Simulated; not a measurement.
## Spin valve Pt(100) / 2 Fe(100) / 4 Pt(100) / 2 Fe(100) / Pt(100) and its spacer series

Wanted: ballistic GMR of Pt(100) / 2 Fe(100) / 4 Pt(100) / 2 Fe(100) / Pt(100) and its neighbours in thickness.

Main program and level: unnamed code; plane-wave DFT, PBE, PAW files, collinear spin; ballistic transport by layer matching (Landauer), zero bias; PAW set soft_1.

Report form: the programs' logs are mostly left out.

In doubt: warnings of the run leave room for a lower electronic state (step 2), so energies may not be the lowest and differences between runs may mislead.

## Step 1: Starting point

The cell holds 16 atoms: 12 Pt and 4 Fe. Its edges and angles: a = 2.773 Å, b = 2.773 Å, c = 29.656 Å, α = 90.0°, β = 90.0°, γ = 90.0°. It derives from Pt and Fe. Regions: lead, 8 atoms (8 Pt); films, 8 atoms (4 Fe and 4 Pt). The structure is stacked along c, and the current runs across the ab planes.

## Step 2: Parallel, 4-layer spacer

Two magnetic films with parallel starting moments sit in the lead. A narrow smearing and a dense mesh are used since the coupling energy is a small difference of large numbers. Energies from -0.27 to 0.27 eV in steps of 0.036 eV cover the slope of the Fermi function at 300 K, so the program can form a conductance.

Input file input.yaml:

```yaml
crystal:
  lattice:
    - [2.7731313745, 0.0, 0.0]
    - [0.0, 2.7731313745, 0.0]
    - [0.0, 0.0, 29.6563479708]
  atoms:
    - { symbol: Pt, position: [0.0, 0.0, 0.0330603755] }
    - { symbol: Pt, position: [0.5, 0.5, 0.0991811265] }
    - { symbol: Pt, position: [0.0, 0.0, 0.1653018775] }
    - { symbol: Pt, position: [0.5, 0.5, 0.2314226285] }
    - { symbol: Fe, position: [0.0, 0.0, 0.2903018775], spin: 3.0 }
    - { symbol: Fe, position: [0.5, 0.5, 0.3419396245], spin: 3.0 }
    - { symbol: Pt, position: [0.0, 0.0, 0.4008188735] }
    - { symbol: Pt, position: [0.5, 0.5, 0.4669396245] }
    - { symbol: Pt, position: [0.0, 0.0, 0.5330603755] }
    - { symbol: Pt, position: [0.5, 0.5, 0.5991811265] }
    - { symbol: Fe, position: [0.0, 0.0, 0.6580603755], spin: 3.0 }
    - { symbol: Fe, position: [0.5, 0.5, 0.7096981225], spin: 3.0 }
    - { symbol: Pt, position: [0.0, 0.0, 0.7685773715] }
    - { symbol: Pt, position: [0.5, 0.5, 0.8346981225] }
    - { symbol: Pt, position: [0.0, 0.0, 0.9008188735] }
    - { symbol: Pt, position: [0.5, 0.5, 0.9669396245] }
magnetization:
  spin_polarized: true
kpoints:
  mp_grid: { grid: [15, 15, 1] }
hamiltonian:
  xc: pbe
  pseudopotentials: { kind: paw, paw: { folder: soft_1 } }
scf:
  occupations: { method: fermi_dirac, width: 0.05 }
output:
  transmission:
    leads: [[0, 1]]
    kmesh: [22, 22]
    e_range: [-0.27, 0.27]
    de: 0.036
  write_potential: true
  write_density: true
  volumetric_format: npy
```

Launch:

```bash
$ dft run input.yaml --threads 8 --pin off --max-ram 15360MiB --backend cpu --events-out ev --progress --plain --runs-dir out
```

Wall time 3.4 min (8 threads of Intel Xeon at 2.70GHz, shared host); peak memory 3 GiB.

Numbers from this step:

* free energy: -168219.0330 eV
* energy at zero smearing: -168218.9380 eV
* Fermi energy: 22.33 eV
* magnetization: 12.84 μB
* absolute magnetization: 13.33 μB
* cell area: 7.690 Å²
* step of the lead's potential: 22.4 meV
* ballistic conductance of the lead: 2.06e15 S/m²
* estimated errors of the lead's conductance: 0, 7.5, 3.3 % (band edges, k-mesh, distance from neutral)
* lead conductance per cell: 2.048 G₀
* conductance of the junction: 5.66e14 S/m²
* junction conductance per cell: 0.5616 G₀
* estimated errors of the junction's conductance: 0.5, 0.1, 7.9, 5080, 0.7 % (energy step, band edges, k-mesh, leads' steps, distance from neutral)
* area resistance that the stack adds (contact term taken off, spin by spin): 1.196 fΩ m²

Per spin. The transmission, zone mean by energy, zero at the Fermi level:

```csv
energy (eV),T up,T down
-0.270,0.780,0.351
-0.234,0.743,0.375
-0.198,0.763,0.397
-0.162,0.779,0.440
-0.126,0.752,0.405
-0.090,0.707,0.420
-0.054,0.734,0.468
-0.018,0.771,0.351
0.018,0.774,0.355
0.054,0.775,0.355
0.090,0.691,0.387
0.126,0.629,0.434
0.162,0.616,0.393
0.198,0.635,0.382
0.234,0.639,0.373
0.270,0.620,0.382
```

Per spin. The open channels, zone mean by energy, zero at the Fermi level:

| energy (eV) | lead up | lead down |
| --- | --- | --- |
| -0.270 | 2.45 | 2.43 |
| -0.234 | 2.42 | 2.48 |
| -0.198 | 2.47 | 2.47 |
| -0.162 | 2.52 | 2.49 |
| -0.126 | 2.33 | 2.40 |
| -0.090 | 2.27 | 2.33 |
| -0.054 | 2.24 | 2.36 |
| -0.018 | 2.07 | 2.24 |
| 0.018 | 1.92 | 2.00 |
| 0.054 | 1.78 | 1.87 |
| 0.090 | 1.68 | 1.68 |
| 0.126 | 1.54 | 1.53 |
| 0.162 | 1.42 | 1.44 |
| 0.198 | 1.32 | 1.41 |
| 0.234 | 1.23 | 1.31 |
| 0.270 | 1.27 | 1.23 |

Transmission over k1 and k2. At -0.0180 eV from the Fermi level (the log's summary may quote the solved energy on the other side of it), spin up.

Values, 12 rows by 16 columns, each cell a mean:
```
0.89 0.45 0.72 0.58 0.03 0.00 0.00 0.27 0.17 0.17 0.00 0.00 0.05 0.78 0.62 0.45
0.70 0.77 1.46 1.56 1.18 0.88 0.84 0.91 0.82 0.89 0.83 0.94 1.28 1.61 1.22 0.79
0.34 0.20 1.19 1.56 1.43 1.29 1.12 0.88 0.93 0.92 1.19 1.33 1.45 1.55 0.84 0.21
0.01 0.00 0.80 1.17 1.37 1.24 1.15 0.85 0.93 0.88 1.25 1.26 1.36 1.07 0.53 0.00
0.01 0.04 0.76 0.97 1.18 1.01 1.04 0.90 0.69 0.96 1.03 1.09 1.10 0.95 0.53 0.02
0.00 0.26 0.81 0.93 0.85 0.94 0.82 0.37 0.62 0.48 0.89 0.89 0.90 0.90 0.69 0.13
0.00 0.24 0.85 0.96 0.83 0.89 0.98 0.65 0.41 0.77 0.98 0.83 0.89 0.95 0.71 0.12
0.01 0.00 0.76 1.01 1.43 1.16 1.03 0.95 0.91 0.96 1.07 1.30 1.31 0.95 0.50 0.00
0.03 0.02 0.94 1.42 1.35 1.34 1.27 0.79 0.92 0.86 1.40 1.30 1.39 1.35 0.61 0.03
0.92 0.63 1.48 1.63 1.43 1.08 0.95 0.95 0.91 0.96 0.95 1.18 1.50 1.65 1.19 0.64
0.24 0.59 0.98 0.98 0.43 0.35 0.33 0.66 0.51 0.54 0.33 0.36 0.49 1.13 0.89 0.50
1.66 0.65 0.43 0.91 0.05 0.01 0.01 0.00 0.00 0.00 0.01 0.01 0.07 1.08 0.23 1.04
```
Columns: k1 (b1) from -0.5 to 0.455; rows upwards: k2 (b2) from -0.5 to 0.455.

Open channels over k1 and k2. At -0.0180 eV from the Fermi level (the log's summary may quote the solved energy on the other side of it), spin up.

Ten even steps from '_' (0.00) to '@' (4.00):
```
++::__####@@@@@@++++++@@++++++@@@@@@####__::
____++::####________++@@++________####::++__
++##::++++++++::::::######::::::++++++++::##
@@####++++++++++::::######::::++++++++++####
@@@@##++++++++++++::######::++++++++++++##@@
@@@@__++++++++++++++++##++++++++++++++++__@@
@@@@__::++++++++++++++++++++++++++++++::__@@
@@++__::::++++++++++++++++++++++++++::::__++
++++__::::::++++++++++++++++++++++::::::__++
++++++######++++++++++##++++++++++######++++
++@@@@########++++++##@@##++++++########@@@@
++++++######++++++++++##++++++++++######++++
++++__::::::++++++++++++++++++++++::::::__++
@@++__::::++++++++++++++++++++++++++::::__++
@@@@__::++++++++++++++++++++++++++++++::__@@
@@@@__++++++++++++++++##++++++++++++++++__@@
@@@@##++++++++++++::######::++++++++++++##@@
@@####++++++++++::::######::::++++++++++####
++##::++++++++::::::######::::::++++++++::##
____++::####________++@@++________####::++__
++::__####@@@@@@++++++@@++++++@@@@@@####__::
@@++__++@@@@@@@@@@++++++++++@@@@@@@@@@++__++
```
Columns: k1 (b1) from -0.5 to 0.455; rows upwards: k2 (b2) from -0.5 to 0.455.

The lead's potential steps by 22 meV from period to period, small in itself. The program estimates the junction's conductance to 7.9 % from the k-mesh, 0.7 % from the leads' distance from neutral and 5080 % from their steps; more lead layers would test the latter.

By hand: 1/G − 1/G_lead = 1/0.5658 − 1/2.064 = 1.28 fΩ m² with G in 10¹⁵ S/m²; the program, which takes the two spins apart, gives 1.20.

## Step 3: Antiparallel, 4-layer spacer, alignment antiparallel

The second film's moments are reversed.

Changes to input.yaml since step 2:

```diff
@@ -16,4 +16,4 @@
     - { symbol: Pt, position: [0.5, 0.5, 0.5991811265] }
-    - { symbol: Fe, position: [0.0, 0.0, 0.6580603755], spin: 3.0 }
-    - { symbol: Fe, position: [0.5, 0.5, 0.7096981225], spin: 3.0 }
+    - { symbol: Fe, position: [0.0, 0.0, 0.6580603755], spin: -3.0 }
+    - { symbol: Fe, position: [0.5, 0.5, 0.7096981225], spin: -3.0 }
     - { symbol: Pt, position: [0.0, 0.0, 0.7685773715] }
@@ -40 +40,2 @@
   volumetric_format: npy
+  elf: true
```

Run time: 3.9 min. Hardware: 8 threads; peak memory 3.2 GiB; 24 min of CPU time.

This step gave:

```
free energy                                                                : -168219.0406 eV
energy at zero smearing                                                    : -168218.9465 eV
absolute magnetization                                                     : 13.21 μB
step of the lead's potential                                               : 19.2 meV
ballistic conductance of the lead                                          : 2.07e15 S/m²
estimated errors of the lead's conductance                                 : 0, 7.5, 3.1 % (band edges, k-mesh, distance from neutral)
lead conductance per cell                                                  : 2.055 G₀
conductance of the junction                                                : 3.74e14 S/m²
junction conductance per cell                                              : 0.3714 G₀
estimated errors of the junction's conductance                             : 0.3, 0.5, 8.7, 24.8, 1.2 % (energy step, band edges, k-mesh, leads' steps, distance from neutral)
area resistance that the stack adds (contact term taken off, spin by spin) : 2.190 fΩ m²
```

Per spin. Transmission, zone mean against energy, zero at the Fermi level:

```csv
energy (eV),T up,T down
-0.270,0.458,0.458
-0.234,0.445,0.446
-0.198,0.464,0.464
-0.162,0.426,0.427
-0.126,0.404,0.404
-0.090,0.378,0.379
-0.054,0.402,0.406
-0.018,0.364,0.366
0.018,0.360,0.360
0.054,0.366,0.367
0.090,0.380,0.379
0.126,0.374,0.375
0.162,0.352,0.352
0.198,0.329,0.329
0.234,0.361,0.362
0.270,0.359,0.359
```

Transmission over k1 and k2. At -0.0180 eV from the Fermi level (the log's summary may quote the solved energy on the other side of it), spin up.

Ten even steps from '_' (0.000) to '@' (0.998):
```
==--__..__________..::__::..__________..__--
____++__==--________==__==________--==__++__
__..__----==##@@@@++::..::++@@@@##==----__..
____==--==**@@@@%%++______++%%@@@@**==--==__
____--==**%%@@@@@@..........@@@@@@%%**==--__
______##@@@@@@@@**==------==**@@@@@@@@##____
______@@@@@@@@##====++--++====##@@@@@@@@____
______@@%%@@**==::..%%__%%..::==**@@%%@@____
==..__++++..====..__......__..====..++++__..
::::==::__..--++%%....++....%%++--..__::==::
______..__..----__..++::++..__----..__..____
::::==::__..--++%%....++....%%++--..__::==::
==..__++++..====..__......__..====..++++__..
______@@%%@@**==::..%%__%%..::==**@@%%@@____
______@@@@@@@@##====++--++====##@@@@@@@@____
______##@@@@@@@@**==------==**@@@@@@@@##____
____--==**%%@@@@@@..........@@@@@@%%**==--__
____==--==**@@@@%%++______++%%@@@@**==--==__
__..__----==##@@@@++::..::++@@@@##==----__..
____++__==--________==__==________--==__++__
==--__..__________..::__::..__________..__--
..==______________==::__::==______________==
```
Columns: k1 (b1) from -0.5 to 0.455; rows upwards: k2 (b2) from -0.5 to 0.455.

Transmission over k1 and k2. At -0.0180 eV from the Fermi level (the log's summary may quote the solved energy on the other side of it), spin down.

Values, 12 rows by 16 columns, each cell a mean:
```
0.237 0.210 0.107 0.210 0.071 0.011 0.035 0.281 0.111 0.197 0.023 0.014 0.106 0.202 0.136 0.200
0.034 0.156 0.286 0.433 0.664 0.867 0.673 0.256 0.105 0.343 0.772 0.840 0.601 0.380 0.260 0.114
0.014 0.157 0.486 0.746 0.908 0.951 0.604 0.207 0.185 0.252 0.756 0.967 0.881 0.672 0.404 0.087
0.010 0.013 0.754 0.944 0.933 0.710 0.426 0.486 0.366 0.441 0.480 0.806 0.945 0.934 0.505 0.015
0.219 0.065 0.530 0.564 0.486 0.406 0.203 0.314 0.220 0.242 0.258 0.457 0.469 0.617 0.367 0.080
0.128 0.183 0.156 0.081 0.270 0.426 0.280 0.316 0.393 0.261 0.344 0.411 0.215 0.074 0.184 0.160
0.304 0.229 0.325 0.228 0.304 0.470 0.337 0.126 0.329 0.124 0.441 0.440 0.237 0.277 0.305 0.217
0.045 0.014 0.744 0.882 0.795 0.525 0.295 0.537 0.295 0.426 0.340 0.619 0.828 0.890 0.497 0.023
0.007 0.065 0.619 0.880 0.951 0.891 0.539 0.331 0.304 0.344 0.649 0.945 0.940 0.835 0.440 0.039
0.032 0.214 0.370 0.552 0.814 0.954 0.698 0.188 0.093 0.286 0.827 0.944 0.755 0.477 0.358 0.129
0.051 0.181 0.176 0.373 0.312 0.353 0.275 0.310 0.134 0.269 0.315 0.340 0.324 0.338 0.192 0.126
0.336 0.188 0.040 0.031 0.008 0.011 0.141 0.279 0.081 0.280 0.070 0.009 0.008 0.042 0.027 0.301
```
Columns: k1 (b1) from -0.5 to 0.455; rows upwards: k2 (b2) from -0.5 to 0.455.

Spin density in the ca plane at fractional y = 0.000, with atoms of Pt and Fe within 0.2 Å of it.

Ten even steps from '0' (0.0 e/Å³) to '9' (4.6 e/Å³), each cell a mean:
```
00000000000000000000001662000000000000000000
00000000000000000000000110000000000000000000
00000000000000000000000000000000000000000000
00000000000000000000000000000000000000000000
00000000000000000000000000000000000000000000
00000000000000000000000000000000000000000000
00000000000000000000001441000000000000000000
00000000000000000000002993000000000000000000
```
Columns run along c (16.0 Å, from fractional 0.00 to 0.54 of the cell), rows up along a (2.8 Å). Atoms in or near the plane, at fractional coordinates: Pt at (0.03, 0.00), Pt at (0.17, 0.00), Fe at (0.29, 0.00), Pt at (0.40, 0.00), Pt at (0.53, 0.00).

Electrostatic potential energy in the ca plane at fractional y = 0.000, with atoms of Pt and Fe within 0.2 Å of it. With pseudopotentials it is smooth inside the atoms' cores, unlike the true potential.

Values in eV, 5 rows by 16 columns, each cell a mean:
```
  4 -41  10  25   0 -41  13  24  -7 -18  23   1 -41  12  25  -2
 20   3  21  23  19   4  22  23  17  14  23  19   4  21  23  18
 23  19  23  22  23  19  23  22  22  22  23  23  19  23  22  23
 15 -15  18  24  13 -14  19  23   9   3  23  14 -14  19  24  12
 -1 -47   6  25  -5 -46  10  24 -13 -25  22  -3 -46   9  25  -8
```
Columns run along c (16.0 Å, from fractional 0.36 to 0.90 of the cell; values clipped at the 3rd and 97th percentile), rows up along a (2.8 Å). Atoms in or near the plane, at fractional coordinates: Pt at (0.40, 0.00), Pt at (0.53, 0.00), Fe at (0.66, 0.00), Pt at (0.77, 0.00).

Valence density in the ca plane at fractional y = 0.000, with atoms of Pt and Fe within 0.2 Å of it. It is the smooth field of the valence electrons, not physical close to the nuclei.

Ten steps, logarithmic in the rise over the least value, from '0' (0 e/Å³) to '9' (24 e/Å³), each cell a mean:
```
13677631000146776200001699620013677641000136
12466421000125664100001356310002466521000124
01233210110012332101110111100001233210111012
00111100111001111001110000000000111100111001
01122110111011221001110011100001122110111011
02355310000124553100001234210001355321000113
13677531000136775200001588510012577631000136
14788631000147886310002799720013688741000147
```
Columns run along c (16.0 Å, from fractional 0.36 to 0.90 of the cell), rows up along a (2.8 Å). Atoms in or near the plane, at fractional coordinates: Pt at (0.40, 0.00), Pt at (0.53, 0.00), Fe at (0.66, 0.00), Pt at (0.77, 0.00).

The conductance of the junction is 3.7e14 S/m², 34 % under the 5.7e14 S/m² of the last finished run.

## Step 4: Magnetoresistance, 4-layer spacer

This step: plane-wave DFT, PBE, PAW files, collinear spin; ballistic transport by layer matching (Landauer), zero bias; (parallel - antiparallel) / antiparallel conductance; PAW set soft_1.

Numbers from this step:

```yaml
parallel: 5.66e14
antiparallel: 3.74e14
magnetoresistance: 51.23 %
```

Parallel films pass 0.566 and antiparallel ones 0.374×10¹⁵ S/m², a magnetoresistance of 51 %: one spin passes both films easily only when they are parallel.

## Step 5: Coupling energy, 4-layer spacer

This step: plane-wave DFT, PBE, PAW files, collinear spin; ballistic transport by layer matching (Landauer), zero bias; (E parallel - E antiparallel) / 2A, printed in mJ/m^2; PAW set soft_1.

This step gave:

```
E parallel less E antiparallel : 0.008552 eV
coupling of the two films      : 8.908 mJ/m²
```

The antiparallel state lies lower, by 8.6 meV per cell.

## Step 6: Parallel, 5-layer spacer, spacer layers 5

The spacer grows to 5 layers, parallel moments first.

This step: plane-wave DFT, PBE, PAW files, collinear spin; ballistic transport by layer matching (Landauer), zero bias; PAW set soft_1.

System of this step: Pt(100) / 2 Fe(100) / 5 Pt(100) / 2 Fe(100) / Pt(100). The cell holds 18 atoms: 14 Pt and 4 Fe. Cell: a = 2.773 Å, b = 2.773 Å, c = 33.578 Å, α = 90.0°, β = 90.0°, γ = 90.0°. It derives from Pt and Fe. Regions: lead, 9 atoms (9 Pt); films, 9 atoms (4 Fe and 5 Pt). The structure is stacked along c, and the current runs across the ab planes.

Input file input.yaml:

```yaml
crystal:
  lattice:
    - [2.7731313745, 0.0, 0.0]
    - [0.0, 2.7731313745, 0.0]
    - [0.0, 0.0, 33.5781479708]
  atoms:
    - { symbol: Pt, position: [0.0, 0.0, 0.0291990494] }
    - { symbol: Pt, position: [0.5, 0.5, 0.0875971481] }
    - { symbol: Pt, position: [0.0, 0.0, 0.1459952468] }
    - { symbol: Pt, position: [0.5, 0.5, 0.2043933455] }
    - { symbol: Fe, position: [0.0, 0.0, 0.2563957221], spin: 3.0 }
    - { symbol: Fe, position: [0.5, 0.5, 0.3020023766], spin: 3.0 }
    - { symbol: Pt, position: [0.0, 0.0, 0.3540047532] }
    - { symbol: Pt, position: [0.5, 0.5, 0.4124028519] }
    - { symbol: Pt, position: [0.0, 0.0, 0.4708009506] }
    - { symbol: Pt, position: [0.5, 0.5, 0.5291990494] }
    - { symbol: Pt, position: [0.0, 0.0, 0.5875971481] }
    - { symbol: Fe, position: [0.5, 0.5, 0.6395995247], spin: 3.0 }
    - { symbol: Fe, position: [0.0, 0.0, 0.6852061792], spin: 3.0 }
    - { symbol: Pt, position: [0.5, 0.5, 0.7372085558] }
    - { symbol: Pt, position: [0.0, 0.0, 0.7956066545] }
    - { symbol: Pt, position: [0.5, 0.5, 0.8540047532] }
    - { symbol: Pt, position: [0.0, 0.0, 0.9124028519] }
    - { symbol: Pt, position: [0.5, 0.5, 0.9708009506] }
magnetization:
  spin_polarized: true
kpoints:
  mp_grid: { grid: [15, 15, 1] }
hamiltonian:
  xc: pbe
  pseudopotentials: { kind: paw, paw: { folder: soft_1 } }
scf:
  occupations: { method: fermi_dirac, width: 0.05 }
output:
  transmission:
    leads: [[0, 1]]
    kmesh: [22, 22]
    e_range: [-0.27, 0.27]
    de: 0.036
  write_potential: true
  write_density: true
  volumetric_format: npy
```

Run time: 3.9 min. Hardware: 8 threads; peak memory 3.7 GiB.

Numbers from this step:

```
free energy                                                                : -193268.4399 eV
energy at zero smearing                                                    : -193268.3300 eV
Fermi energy                                                               : 22.47 eV
magnetization                                                              : 12.47 μB
absolute magnetization                                                     : 13.13 μB
step of the lead's potential                                               : 10.3 meV
ballistic conductance of the lead                                          : 2.05e15 S/m²
estimated errors of the lead's conductance                                 : 0, 7.6, 3.9 % (band edges, k-mesh, distance from neutral)
lead conductance per cell                                                  : 2.039 G₀
conductance of the junction                                                : 5.27e14 S/m²
junction conductance per cell                                              : 0.5228 G₀
estimated errors of the junction's conductance                             : 0.4, 0.2, 9.6, 12.6, 0.4 % (energy step, band edges, k-mesh, leads' steps, distance from neutral)
area resistance that the stack adds (contact term taken off, spin by spin) : 1.354 fΩ m²
```

Per spin. Transmission, zone mean against energy, zero at the Fermi level:

| energy (eV) | T up | T down |
| --- | --- | --- |
| -0.270 | 0.803 | 0.436 |
| -0.234 | 0.766 | 0.329 |
| -0.198 | 0.741 | 0.347 |
| -0.162 | 0.714 | 0.370 |
| -0.126 | 0.702 | 0.325 |
| -0.090 | 0.716 | 0.362 |
| -0.054 | 0.701 | 0.363 |
| -0.018 | 0.670 | 0.337 |
| 0.018 | 0.677 | 0.369 |
| 0.054 | 0.702 | 0.387 |
| 0.090 | 0.690 | 0.368 |
| 0.126 | 0.730 | 0.388 |
| 0.162 | 0.721 | 0.351 |
| 0.198 | 0.654 | 0.349 |
| 0.234 | 0.659 | 0.329 |
| 0.270 | 0.654 | 0.360 |

The conductance of the junction is 5.3e14 S/m², 41 % over the 3.7e14 S/m² of the last finished run.

[end of part 1 of 2]

[Logs are printed without paths, hosts, clocks, repeated set-up lines and the standing remarks that a program may print on its own settings, such as how far it seeks lower states.]

[Hosts, paths, dates, database ids (printed as entryN), source tags and the programs' standing remarks are cut or masked in the printed files.]
